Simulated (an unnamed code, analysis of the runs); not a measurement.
# linear Se chain: one bond drawn out, part 2 of 2

Aim: how does the conductance of a linear Se chain fall as one bond is opened?

unnamed code; DFT PBE, plane waves, PAW; relaxation of a chain's period (the session's first sound run).

So far, transmission at the energy nearest the Fermi level, one spin: step 4 (transmission between the leads, stretch of the bond -0.2 Å) 2.93; step 5 (stretch of the bond 0.3 Å) 2.80; step 7 (stretch of the bond 0.7 Å) 1.89; step 8 (stretch of the bond 1.2 Å) 0.702.

**9. The open system, stretch of the bond 1.8 Å**

The bond is now opened by 1.8 Å, the other bonds kept.

The cell differs from the one that the last finished run ended in (c 32.035 → 32.635 Å).

Input file input.yaml:

```yaml
crystal:
  lattice:
    - [7.5, 0.0, 0.0]
    - [0.0, 7.5, 0.0]
    - [0.0, 0.0, 32.6347356106]
  atoms:
    - { symbol: Se, position: [0.5, 0.5, 0.0] }
    - { symbol: Se, position: [0.5, 0.5, 0.072680311] }
    - { symbol: Se, position: [0.5, 0.5, 0.145360622] }
    - { symbol: Se, position: [0.5, 0.5, 0.218040934] }
    - { symbol: Se, position: [0.5, 0.5, 0.290721245] }
    - { symbol: Se, position: [0.5, 0.5, 0.363401556] }
    - { symbol: Se, position: [0.5, 0.5, 0.491237822] }
    - { symbol: Se, position: [0.5, 0.5, 0.563918133] }
    - { symbol: Se, position: [0.5, 0.5, 0.636598444] }
    - { symbol: Se, position: [0.5, 0.5, 0.709278755] }
    - { symbol: Se, position: [0.5, 0.5, 0.781959066] }
    - { symbol: Se, position: [0.5, 0.5, 0.854639378] }
    - { symbol: Se, position: [0.5, 0.5, 0.927319689] }
kpoints:
  mp_grid: { grid: [1, 1, 4] }
scf:
  occupations: { method: fermi_dirac, width: 0.05 }
hamiltonian:
  xc: pbe
output:
  transmission:
    e_range: [-2, 2]
    de: 0.035
    kmesh: [1, 1]
    reduced_basis: true
    leads: [[12, 0]]
  dos: { projected: true, e_range: [-4, 3] }
  write_potential: true
  write_density: true
  volumetric_format: npy
  elf: true
```

Started as:

```
dft run input.yaml --threads 4 --pin off --max-ram 8192MiB --backend cpu --events-out ev --progress --plain --runs-dir out
```

Elapsed: 29 s, on 4 threads of Intel Xeon Platinum 8488C (Sapphire Rapids), shared host; peak memory 3.4 GiB.

Transmission, one spin against energy, zero at the Fermi level:

```tsv
energy (eV)	transmission, one spin
-2.00	0.0376
-1.90	0.0401
-1.79	0.0429
-1.69	0.0458
-1.58	0.0486
-1.48	0.0514
-1.37	0.0542
-1.23	0.0584
-1.12	0.0620
-1.02	0.0661
-0.92	0.0708
-0.81	0.0758
-0.70	0.0811
-0.60	0.0866
-0.49	0.0927
-0.39	0.100
-0.28	0.110
-0.18	0.123
-0.07	0.141
-0.01	0.154
0.07	0.167
0.17	0.175
0.28	0.163
0.38	0.139
0.48	0.117
0.59	0.105
0.69	0.101
0.80	0.110
0.83	0.131
0.91	0.0832
1.01	0.0856
1.11	0.0882
1.22	0.0909
1.36	0.0949
1.47	0.0980
1.57	0.101
1.68	0.105
1.78	0.108
1.89	0.112
1.99	0.116
```

The conductance is 0.155 G₀, with 3 channels a spin open in the lead. The conductance is 0.22 times that of the last run that gave one. The lead's Hamiltonian steps by 78.6 meV, which the program calls too much for a lead. The largest term of the program's error estimate is 18 %.

**10. Landauer integrals**

This step: Landauer integrals over the computed T(E), interpolated linearly between its energies (analysis of the runs above).

This step gave:

```
conductance at 300 K, interpolated from T(E) : 0.1550 G₀
thermopower at 300 K                         : -8.394 μV/K
Lorenz number over L0                        : 0.9885
```

T(E) held rigid; rough near sharp steps of T(E). The conductance at 300 K by shift of the leads' level:

shift of the leads' level (eV), conductance at 300 K (G₀) and a bar from the least value:
```
    -1.65      0.047 
    -1.55      0.049 #
    -1.40      0.053 ##
    -1.30      0.056 ##
    -1.20      0.059 ###
    -1.10      0.063 ####
    -0.95      0.069 #####
    -0.85      0.074 ######
    -0.75      0.079 ########
    -0.65      0.084 #########
    -0.50      0.092 ###########
    -0.40      0.099 #############
    -0.30      0.108 ###############
    -0.15      0.128 ###################
    -0.05      0.146 ########################
     0.05      0.163 ############################
     0.15      0.173 ##############################
     0.30      0.157 ##########################
     0.40      0.135 #####################
     0.50      0.116 #################
     0.65      0.103 #############
     0.75      0.105 ##############
     0.85      0.103 #############
     0.95      0.085 #########
     1.10      0.088 ##########
     1.20      0.090 ##########
     1.30      0.093 ###########
     1.40      0.096 ############
     1.55      0.101 #############
     1.65      0.104 ##############
```

T(E) held rigid; rough near sharp steps of T(E). The thermopower at 300 K by shift of the leads' level:

shift of the leads' level (eV), thermopower at 300 K (μV/K) and a bar from the least value:
```
    -1.65       -4.3 ######
    -1.55       -3.9 ######
    -1.45       -3.8 ######
    -1.40       -3.8 ######
    -1.30       -3.9 ######
    -1.20       -4.1 ######
    -1.10       -4.4 ######
    -1.05       -4.6 ######
    -0.95       -4.7 #####
    -0.85       -4.8 #####
    -0.75       -4.7 #####
    -0.65       -4.6 #####
    -0.60       -4.7 #####
    -0.50       -5.0 #####
    -0.40       -5.8 ####
    -0.30       -7.0 ###
    -0.20       -8.5 #
    -0.15       -9.1 
    -0.05       -9.3 
     0.05       -6.7 ###
     0.15       -0.7 ##########
     0.20        3.0 ##############
     0.30        9.4 ######################
     0.40       11.6 ########################
     0.50        9.3 ######################
     0.60        4.8 ################
     0.65        2.0 #############
     0.75       -4.5 ######
     0.85       16.3 ##############################
     0.95        2.8 ##############
     1.05       -1.9 #########
     1.10       -2.1 ########
     1.20       -2.2 ########
     1.30       -2.2 ########
     1.40       -2.3 ########
     1.45       -2.3 ########
     1.55       -2.3 ########
     1.65       -2.4 ########
```

The two levels move by half the bias each and T(E) is held rigid. Current from the zero-bias T(E) against bias:

```tsv
bias (V)	current from the zero-bias T(E) (μA)
0.000	0
0.100	1.20
0.200	2.39
0.300	3.57
0.400	4.72
0.500	5.83
0.600	6.89
0.700	7.88
0.800	8.82
0.900	9.70
1.000	10.5
1.100	11.3
1.200	12.1
1.300	12.8
1.400	13.5
1.500	14.2
1.600	15.0
1.700	15.7
1.800	16.3
1.900	16.9
2.000	17.5
```

The thermopower is -8.39 μV/K. The Lorenz ratio is 0.99, where the Wiedemann-Franz law gives 1. Moving the level by up to 0.1 eV either way gives -9.4 to -4.0 μV/K.

**11. Transmission, stretch of the bond 2.5 Å**

This step: DFT PBE, plane waves, PAW; transmission of a junction in a chain (unnamed code).

The bond is now opened by 2.5 Å, the other bonds kept.

The cell differs from the one that the last finished run ended in (c 32.635 → 33.335 Å).

Input file input.yaml:

```yaml
crystal:
  lattice:
    - [7.5, 0.0, 0.0]
    - [0.0, 7.5, 0.0]
    - [0.0, 0.0, 33.3347356106]
  atoms:
    - { symbol: Se, position: [0.5, 0.5, 0.0] }
    - { symbol: Se, position: [0.5, 0.5, 0.071154089] }
    - { symbol: Se, position: [0.5, 0.5, 0.142308178] }
    - { symbol: Se, position: [0.5, 0.5, 0.213462267] }
    - { symbol: Se, position: [0.5, 0.5, 0.284616355] }
    - { symbol: Se, position: [0.5, 0.5, 0.355770444] }
    - { symbol: Se, position: [0.5, 0.5, 0.501921378] }
    - { symbol: Se, position: [0.5, 0.5, 0.573075467] }
    - { symbol: Se, position: [0.5, 0.5, 0.644229556] }
    - { symbol: Se, position: [0.5, 0.5, 0.715383645] }
    - { symbol: Se, position: [0.5, 0.5, 0.786537733] }
    - { symbol: Se, position: [0.5, 0.5, 0.857691822] }
    - { symbol: Se, position: [0.5, 0.5, 0.928845911] }
kpoints:
  mp_grid: { grid: [1, 1, 4] }
scf:
  occupations: { method: fermi_dirac, width: 0.05 }
hamiltonian:
  xc: pbe
output:
  transmission:
    e_range: [-2, 2]
    de: 0.035
    kmesh: [1, 1]
    reduced_basis: true
    leads: [[12, 0]]
  dos: { projected: true, e_range: [-4, 3] }
  write_potential: true
  write_density: true
  volumetric_format: npy
```

Run time: 29 s. Hardware: 4 threads; peak memory 3.4 GiB.

Table of transmission, one spin by energy, zero at the Fermi level:

```tsv
energy (eV)	transmission, one spin
-2.000	0.00503
-1.895	0.00542
-1.790	0.00586
-1.685	0.00632
-1.615	0.00663
-1.510	0.00710
-1.405	0.00759
-1.300	0.00812
-1.195	0.00870
-1.090	0.00936
-0.985	0.0101
-0.915	0.0106
-0.810	0.0115
-0.705	0.0124
-0.600	0.0133
-0.495	0.0144
-0.390	0.0156
-0.285	0.0172
-0.215	0.0185
-0.110	0.0210
-0.005	0.0242
0.100	0.0271
0.170	0.0279
0.205	0.0277
0.310	0.0255
0.415	0.0225
0.485	0.0210
0.590	0.0200
0.695	0.0200
0.800	0.0225
0.835	0.0289
0.905	0.0187
1.010	0.0197
1.115	0.0208
1.185	0.0215
1.290	0.0227
1.395	0.0240
1.500	0.0254
1.605	0.0270
1.710	0.0286
1.815	0.0304
1.885	0.0316
```

The conductance is 0.0244 G₀, with 3 channels a spin open in the lead. The conductance is 0.16 times that of the last run that gave one. The lead's Hamiltonian steps by 85.2 meV, which the program calls too much for a lead. The largest term of the program's error estimate is 21 %.

**12. Transmission, stretch of the bond 3.3 Å**

The bond is now opened by 3.3 Å, the other bonds kept.

The cell differs from the one that the last finished run ended in (c 33.335 → 34.135 Å).

input.yaml, the sections that differ from step 11:

```yaml
crystal:
  lattice:
    - [7.5, 0.0, 0.0]
    - [0.0, 7.5, 0.0]
    - [0.0, 0.0, 34.1347356106]
  atoms:
    - { symbol: Se, position: [0.5, 0.5, 0.0] }
    - { symbol: Se, position: [0.5, 0.5, 0.069486483] }
    - { symbol: Se, position: [0.5, 0.5, 0.138972967] }
    - { symbol: Se, position: [0.5, 0.5, 0.20845945] }
    - { symbol: Se, position: [0.5, 0.5, 0.277945934] }
    - { symbol: Se, position: [0.5, 0.5, 0.347432417] }
    - { symbol: Se, position: [0.5, 0.5, 0.513594616] }
    - { symbol: Se, position: [0.5, 0.5, 0.5830811] }
    - { symbol: Se, position: [0.5, 0.5, 0.652567583] }
    - { symbol: Se, position: [0.5, 0.5, 0.722054066] }
    - { symbol: Se, position: [0.5, 0.5, 0.79154055] }
    - { symbol: Se, position: [0.5, 0.5, 0.861027033] }
    - { symbol: Se, position: [0.5, 0.5, 0.930513517] }
# kpoints, scf, hamiltonian, output: as in step 11
```

It took 29 s on 4 threads; peak memory 3.5 GiB; 1.8 min of CPU time.

Table of transmission, one spin by energy, zero at the Fermi level:

energy (eV), transmission, one spin and a bar:
```
    -2.00    0.00049 
    -1.90    0.00054 
    -1.79    0.00059 
    -1.69    0.00064 #
    -1.58    0.00070 #
    -1.48    0.00076 #
    -1.37    0.00083 #
    -1.23    0.00092 ##
    -1.12    0.00101 ##
    -1.02    0.00110 ###
    -0.92    0.00120 ###
    -0.81    0.00131 ###
    -0.70    0.00143 ####
    -0.60    0.00156 #####
    -0.49    0.00170 #####
    -0.39    0.00186 ######
    -0.28    0.00206 #######
    -0.18    0.00232 ########
    -0.07    0.00265 #########
    -0.01    0.00291 ##########
     0.07    0.00316 ###########
     0.17    0.00340 ############
     0.28    0.00335 ############
     0.38    0.00314 ###########
     0.48    0.00300 ###########
     0.59    0.00299 ###########
     0.69    0.00312 ###########
     0.80    0.00352 #############
     0.83    0.00450 #################
     0.91    0.00323 ############
     1.01    0.00348 #############
     1.11    0.00375 ##############
     1.22    0.00406 ###############
     1.36    0.00452 #################
     1.47    0.00491 ###################
     1.57    0.00534 #####################
     1.68    0.00582 #######################
     1.78    0.00635 #########################
     1.89    0.00694 ###########################
     1.99    0.00759 ##############################
```

The conductance is 0.00292 G₀, with 3 channels a spin open in the lead. The conductance is 0.12 times that of the last run that gave one. The lead's Hamiltonian steps by 87.0 meV, which the program calls too much for a lead. The largest term of the program's error estimate is 21 %.

**13. Transmission, stretch of the bond 4.2 Å**

The bond is now opened by 4.2 Å, the other bonds kept.

The cell differs from the one that the last finished run ended in (c 34.135 → 35.035 Å).

input.yaml, the sections that differ from step 12:

```yaml
crystal:
  lattice:
    - [7.5, 0.0, 0.0]
    - [0.0, 7.5, 0.0]
    - [0.0, 0.0, 35.0347356106]
  atoms:
    - { symbol: Se, position: [0.5, 0.5, 0.0] }
    - { symbol: Se, position: [0.5, 0.5, 0.06770146] }
    - { symbol: Se, position: [0.5, 0.5, 0.135402919] }
    - { symbol: Se, position: [0.5, 0.5, 0.203104379] }
    - { symbol: Se, position: [0.5, 0.5, 0.270805839] }
    - { symbol: Se, position: [0.5, 0.5, 0.338507298] }
    - { symbol: Se, position: [0.5, 0.5, 0.526089782] }
    - { symbol: Se, position: [0.5, 0.5, 0.593791242] }
    - { symbol: Se, position: [0.5, 0.5, 0.661492702] }
    - { symbol: Se, position: [0.5, 0.5, 0.729194161] }
    - { symbol: Se, position: [0.5, 0.5, 0.796895621] }
    - { symbol: Se, position: [0.5, 0.5, 0.864597081] }
    - { symbol: Se, position: [0.5, 0.5, 0.93229854] }
# kpoints, scf, hamiltonian, output: as in step 12
```

Run time: 32 s. Hardware: 4 threads; peak memory 3.6 GiB.

The conductance is 2.7e-4 G₀, with 3 channels a spin open in the lead. The conductance is 0.092 times that of the last run that gave one. The lead's Hamiltonian steps by 87.5 meV, which the program calls too much for a lead. The largest term of the program's error estimate is 22 %.

**14. Side by side**

Times are for 4 threads of Intel Xeon Platinum 8488C (Sapphire Rapids), shared host. The series side by side:

```tsv
no.	stretch of the bond (Å)	conductance at 300 K (G₀)	time	memory (GiB)
1	-0.2	2.927	25 s	3.2
2	0.3	2.795	25 s	3.2
3	0.7	1.891	29 s	3.2
4	1.2	0.7036	26 s	3.3
5	1.8	0.1550	29 s	3.4
6	2.5	0.02435	29 s	3.4
7	3.3	0.002925	29 s	3.5
8	4.2	2.70e-4	32 s	3.6
```

The runs together. The transmission by energy, zero at the Fermi level:

```tsv
energy (eV)	-0.2	0.3	1.2	1.8	3.3	4.2
-2.000	2.75	2.03	0.200	0.0376	4.9e-4	3.5e-5
-1.790	2.78	2.19	0.225	0.0429	5.9e-4	4.3e-5
-1.615	2.79	2.28	0.247	0.0477	6.8e-4	5.1e-5
-1.405	2.81	2.36	0.271	0.0533	8.0e-4	6.3e-5
-1.195	2.83	2.44	0.298	0.0595	9.5e-4	7.7e-5
-0.985	2.85	2.52	0.333	0.0676	0.00113	9.4e-5
-0.810	2.87	2.57	0.369	0.0758	0.00131	1.1e-4
-0.600	2.88	2.63	0.417	0.0866	0.00156	1.4e-4
-0.390	2.90	2.69	0.477	0.100	0.00186	1.7e-4
-0.215	2.91	2.74	0.557	0.118	0.00223	2.0e-4
-0.005	2.93	2.80	0.702	0.154	0.00291	2.7e-4
0.135	2.93	2.81	0.770	0.174	0.00335	3.1e-4
0.170	2.93	2.81	0.772	0.175	0.00340	3.2e-4
0.205	2.93	2.81	0.764	0.173	0.00341	3.3e-4
0.415	2.91	2.73	0.581	0.131	0.00308	3.3e-4
0.590	2.86	2.57	0.436	0.105	0.00299	3.5e-4
0.800	2.76	2.44	0.418	0.110	0.00352	4.2e-4
0.835	2.75	2.48	0.463	0.131	0.00450	5.2e-4
0.870	2.74	2.54	0.658	0.0824	0.00315	4.1e-4
1.010	0.952	0.900	0.275	0.0856	0.00348	4.7e-4
1.185	0.951	0.900	0.280	0.0900	0.00395	5.5e-4
1.395	0.950	0.900	0.288	0.0959	0.00465	6.8e-4
1.605	0.949	0.900	0.296	0.102	0.00550	8.6e-4
1.815	0.948	0.900	0.304	0.110	0.00654	0.00108
```

**15. The trend**

This step: exponential fit of the tunnelling conductance (analysis of the runs above).

A straight line through the logarithm tests for exponential decay.

Conductance of the junction against stretch of one bond:

```tsv
stretch of one bond (Å)	conductance of the junction (G₀)
1.800	0.155
2.500	0.0244
3.300	0.00292
4.200	2.7e-4
```

Least-squares line through the logarithm of the conductance of the junction (ln values against stretch of one bond). The fit:

```tsv
slope	intercept	r.m.s. residual	points
-2.647	2.901	7.10e-4	4
```

By hand, from the two widest gaps: β = ln(0.00292 / 2.7e-4) / 0.9 Å = 2.65 per Å. With G ∝ exp(−2κd), κ = 1.323 Å⁻¹, and a flat barrier of ħ²κ²/2m = 3.81 eV·Å² × κ² = 6.67 eV would give it.

**16. A repeat with changed settings**

This step: DFT PBE, plane waves, PAW; transmission of a junction in a chain; changed: scf.algorithm = "direct_min", hamiltonian.pseudopotentials = {"kind": "nc"} (unnamed code).

The atoms of the transmission run (1.2 Å) are kept and the input is varied, to see whether the result depends on it.

input.yaml, the sections that differ from step 13:

```yaml
crystal:
  lattice:
    - [7.5, 0.0, 0.0]
    - [0.0, 7.5, 0.0]
    - [0.0, 0.0, 32.0347356106]
  atoms:
    - { symbol: Se, position: [0.5, 0.5, 0.0] }
    - { symbol: Se, position: [0.5, 0.5, 0.074041589] }
    - { symbol: Se, position: [0.5, 0.5, 0.148083179] }
    - { symbol: Se, position: [0.5, 0.5, 0.222124768] }
    - { symbol: Se, position: [0.5, 0.5, 0.296166357] }
    - { symbol: Se, position: [0.5, 0.5, 0.370207947] }
    - { symbol: Se, position: [0.5, 0.5, 0.481708874] }
    - { symbol: Se, position: [0.5, 0.5, 0.555750464] }
    - { symbol: Se, position: [0.5, 0.5, 0.629792053] }
    - { symbol: Se, position: [0.5, 0.5, 0.703833643] }
    - { symbol: Se, position: [0.5, 0.5, 0.777875232] }
    - { symbol: Se, position: [0.5, 0.5, 0.851916821] }
    - { symbol: Se, position: [0.5, 0.5, 0.925958411] }
scf:
  occupations: { method: fermi_dirac, width: 0.05 }
  algorithm: direct_min
hamiltonian:
  xc: pbe
  pseudopotentials: { kind: nc }
# kpoints, output: as in step 13
```

Run time: 1.1 s. Hardware: 4 threads; peak memory 0.58 GiB.

The input was rejected at the start.

The program's message: “Error: memory limit exceeded: the `scf loop` phase needs 8.60 GiB against the run's memory maximum of 8.00 GiB; largest carriers: free-energy minimisation 3.42 GiB, eigensolver slots 1.06 GiB, wavefun …”

**17. The same system on other settings: scf.mixing.preconditioner = "kerker_dos"**

This step: DFT PBE, plane waves, PAW; transmission of a junction in a chain; changed: scf.mixing.preconditioner = "kerker_dos" (unnamed code).

Edit input.yaml of step 16 so:

```diff
@@ -23,6 +23,5 @@
   occupations: { method: fermi_dirac, width: 0.05 }
-  algorithm: direct_min
+  mixing: { preconditioner: kerker_dos }
 hamiltonian:
   xc: pbe
-  pseudopotentials: { kind: nc }
 output:
```

Run time: 31 s. Hardware: 4 threads; peak memory 3.3 GiB.

Numbers from this step:

```
energy at zero smearing                                      : -71089.7616 eV
transmission at the energy nearest the Fermi level, one spin : 0.7020
step of the lead's Hamiltonian                               : 64.7 meV
conductance of the junction                                  : 0.7037 G₀
```

The transmission, one spin by energy, zero at the Fermi level:

```tsv
energy (eV)	transmission, one spin
-2.00	0.200
-1.90	0.212
-1.79	0.225
-1.69	0.238
-1.58	0.251
-1.48	0.263
-1.37	0.275
-1.23	0.293
-1.12	0.308
-1.02	0.327
-0.92	0.347
-0.81	0.369
-0.70	0.392
-0.60	0.417
-0.49	0.444
-0.39	0.477
-0.28	0.520
-0.18	0.578
-0.07	0.651
-0.01	0.702
0.07	0.746
0.17	0.772
0.28	0.723
0.38	0.619
0.48	0.511
0.59	0.436
0.69	0.400
0.80	0.418
0.87	0.658
0.91	0.271
1.01	0.275
1.11	0.278
1.22	0.281
1.36	0.286
1.47	0.290
1.57	0.294
1.68	0.298
1.78	0.302
1.89	0.307
1.99	0.311
```

It took 31 s against 26 s for the run it varies, and the conductance is 0.704 G₀ against 0.704 G₀.

The transmission at the energy nearest the Fermi level, one spin, channels at the energy nearest the Fermi level, one spin, step of the lead's Hamiltonian and conductance of the lead as this run defines it stay within 0.2 % plus 0.001 of the run it varies.

**18. Summary of results**

| Item | Value |
| --- | --- |
| conductance, bond stretched by -0.2 Å | 2.93 G₀ |
| conductance, bond stretched by 0.3 Å | 2.80 G₀ |
| conductance, bond stretched by 0.7 Å | 1.89 G₀ |
| conductance, bond stretched by 1.2 Å | 0.704 G₀ |
| conductance, bond stretched by 1.8 Å | 0.155 G₀ |
| conductance, bond stretched by 2.5 Å | 0.0244 G₀ |
| conductance, bond stretched by 3.3 Å | 0.00292 G₀ |
| conductance, bond stretched by 4.2 Å | 2.7e-4 G₀ |
| mean slope of −ln G over the 4 widest gaps | 2.65 per Å, one decade in 0.87 Å |

What this shows: The conductance falls from 2.93 G₀ to 2.7e-4 G₀ as the bond goes from -0.2 to 4.2 Å of stretch. If the last points tunnel through a flat barrier, the slope of 2.65 per Å, fitted over the 4 widest gaps, answers to an apparent barrier of 6.7 eV; this is no work function, since the chain's confinement and orbital character enter. The other bonds were kept at the relaxed length, so the jump to contact of a real chain is absent. Transport is coherent and elastic here: the atoms are frozen, so scattering by vibrations plays no part. In 7 runs the program finds the step of the lead's Hamiltonian too large, so longer leads may change the transmission. One term of the program's error estimate for a conductance, of a junction or of the perfect wire, reaches 22 % in this session. The lead's cell of one atom keeps the chain straight and evenly spaced; a zigzag or dimerised form may lie lower.

[Logs are printed without paths, hosts, clocks, repeated set-up lines and the standing remarks that a program may print on its own settings, such as how far it seeks lower states.]

[Hosts, paths, dates, database ids (printed as entryN), source tags and the programs' standing remarks are cut or masked in the printed files.]
